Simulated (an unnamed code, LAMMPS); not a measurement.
# Amorphous 32Ga2O3-68GeO2 (mol %) (69 atoms), the geometry as built

Geometry: the geometry as built. Computed with the unnamed code: Kohn-Sham DFT, PBE, PAW (set soft_2), plane waves; cutoff 420 eV, Γ point, gaussian smearing of 0.025 eV; density 4.99 g/cm³.

Cell vectors (Å):

```
9.383 0.000 0.000
0.000 9.383 0.000
0.000 0.000 9.383
```

Positions in Å, forces in eV/Å, q the Löwdin charge in e:

```csv
atom,x,y,z,q,fx,fy,fz
Ga1,6.503,6.228,2.577,1.02,0.013,-0.496,0.524
Ga2,8.042,7.941,8.170,1.03,0.922,-0.451,-0.248
Ga3,6.778,9.226,1.718,1.03,0.458,0.373,0.093
Ga4,1.723,5.821,3.627,1.01,-0.773,-0.923,-0.077
Ga5,4.726,7.139,9.210,1.01,-0.305,-0.579,0.266
Ga6,6.651,4.782,8.473,1.05,-0.011,-1.085,-0.222
Ga7,4.638,1.679,2.971,1.00,-0.400,0.193,-0.309
Ga8,7.090,3.260,3.568,1.06,-0.039,-0.685,0.406
Ga9,9.091,4.843,5.759,1.06,0.793,-0.321,0.257
Ga10,3.790,1.206,0.091,1.01,-0.034,-0.192,0.683
Ga11,3.973,1.879,5.698,1.05,0.137,0.685,0.113
Ga12,4.760,4.878,4.567,0.99,-0.411,0.210,0.106
Ge13,3.803,4.558,1.179,1.53,-0.656,-1.138,0.465
Ge14,1.506,2.922,3.287,1.61,0.789,-0.312,-0.373
Ge15,8.686,8.012,4.549,1.62,-0.653,-0.045,0.072
Ge16,0.463,0.854,0.947,1.61,1.727,0.467,0.023
Ge17,8.661,1.450,6.084,1.62,0.307,0.269,0.271
Ge18,6.335,1.380,8.175,1.61,-0.045,1.648,-0.490
Ge19,8.910,5.207,1.067,1.57,2.010,-0.346,0.079
Ge20,1.310,3.293,8.265,1.53,0.053,0.349,0.505
Ge21,3.056,4.918,6.907,1.53,0.339,-0.021,-0.363
Ge22,2.803,8.120,1.812,1.59,0.327,1.032,-0.442
Ge23,3.872,8.295,4.813,1.63,-0.057,-0.609,0.836
Ge24,6.367,6.394,6.168,1.53,-0.962,-0.491,-0.518
Ge25,2.247,8.080,7.610,1.61,-0.633,-0.757,-0.201
O26,2.965,5.268,5.078,-0.68,-0.036,0.440,-1.342
O27,7.660,5.329,6.949,-0.64,0.873,-0.562,0.224
O28,0.368,2.279,7.113,-0.76,0.264,-0.248,-0.006
O29,3.186,6.583,1.117,-0.69,0.619,-0.628,-1.405
O30,4.304,2.752,1.288,-0.65,0.127,-1.398,-0.150
O31,1.164,4.792,7.083,-0.67,-0.993,0.230,-0.202
O32,7.560,0.657,7.210,-0.70,0.537,-2.496,0.020
O33,0.570,8.111,7.837,-0.73,-2.058,0.214,0.193
O34,7.701,7.923,3.131,-0.68,-1.126,0.054,-1.847
O35,5.709,7.596,1.493,-0.63,0.911,0.640,0.053
O36,2.999,3.162,6.690,-0.69,-0.130,-1.565,0.018
O37,3.751,0.215,1.959,-0.70,1.161,1.469,-1.003
O38,0.480,1.985,2.274,-0.74,-1.759,-0.064,0.235
O39,3.231,8.704,8.924,-0.67,1.444,0.663,0.916
O40,2.449,4.143,2.442,-0.71,0.174,2.117,-0.116
O41,5.176,5.206,0.132,-0.66,0.180,1.184,-0.578
O42,7.626,4.573,2.099,-0.66,-2.040,-0.490,1.310
O43,0.376,6.680,4.808,-0.68,1.377,-1.815,0.314
O44,5.065,5.006,6.628,-0.69,0.091,-0.259,-0.110
O45,2.790,4.161,8.998,-0.71,0.594,0.579,-0.693
O46,5.143,3.040,4.393,-0.63,0.363,-0.915,-0.216
O47,3.108,6.564,7.543,-0.72,1.151,0.114,1.128
O48,1.697,1.665,9.286,-0.68,0.845,0.181,-0.812
O49,5.749,0.503,0.130,-0.68,-0.670,-1.180,1.633
O50,6.794,2.959,8.507,-0.74,0.932,2.080,0.579
O51,6.048,7.275,7.810,-0.64,1.007,0.890,0.895
O52,7.869,2.716,5.241,-0.69,-0.702,1.747,-1.088
O53,0.566,4.004,4.224,-0.70,-1.117,1.770,1.044
O54,2.890,7.638,3.525,-0.69,-1.444,-1.377,0.231
O55,4.802,1.384,7.385,-0.69,-2.185,-0.214,-0.651
O56,2.709,1.991,4.045,-0.71,1.797,-1.645,1.077
O57,4.850,5.139,2.693,-0.67,0.572,0.445,-0.139
O58,5.060,7.083,5.091,-0.72,0.065,-0.506,-0.732
O59,4.747,0.347,4.543,-0.67,0.475,2.493,0.051
O60,8.344,0.157,0.463,-0.67,-1.772,-0.713,-0.321
O61,0.540,6.034,2.123,-0.73,1.647,1.413,1.397
O62,0.119,3.967,0.054,-0.76,-0.457,-1.324,-0.409
O63,6.820,5.366,4.505,-0.67,-0.491,-0.223,-0.965
O64,7.620,7.626,5.865,-0.73,-0.260,0.994,2.008
O65,6.623,1.539,2.666,-0.65,-0.767,-0.160,0.158
O66,7.968,6.310,0.110,-0.68,-1.483,0.893,-1.572
O67,2.838,8.764,6.127,-0.74,-0.660,1.419,-0.390
O68,1.288,8.856,1.549,-0.75,-1.150,-1.261,0.472
O69,9.183,0.236,4.967,-0.73,1.195,0.235,-0.666
```

The quench rate of 20 K/ps is many orders above laboratory rates, so the cell is likely richer in defects and strain than a real sample. The network of bonds at the start is that of the classical potential that made the cell, and needn't be the one that DFT or experiment would give. Only the Γ point is sampled, in a cell whose shortest periodic width is 9 Å. The Löwdin charges lack the electrons that the projection spills, 0.036 e an atom on average.

The r.m.s. force component is 0.907 eV/Å; the longest force, 2.66 eV/Å, acts on O56.

Cost of the run (unnamed code, SCF and DOS, PBE, Ga12Ge13O44, 69 atoms, k-mesh 1×1×1, cutoff 420 eV): 4.6 min of wall time on 4 threads of Intel Xeon Platinum 8259CL at 2.50GHz (Skylake/Cascade Lake), shared host.

[Logs are printed without paths, hosts, clocks, repeated set-up lines and the standing remarks that a program may print on its own settings, such as how far it seeks lower states.]

[Hosts, paths, dates, database ids (printed as entryN), source tags and the programs' standing remarks are cut or masked in the printed files.]
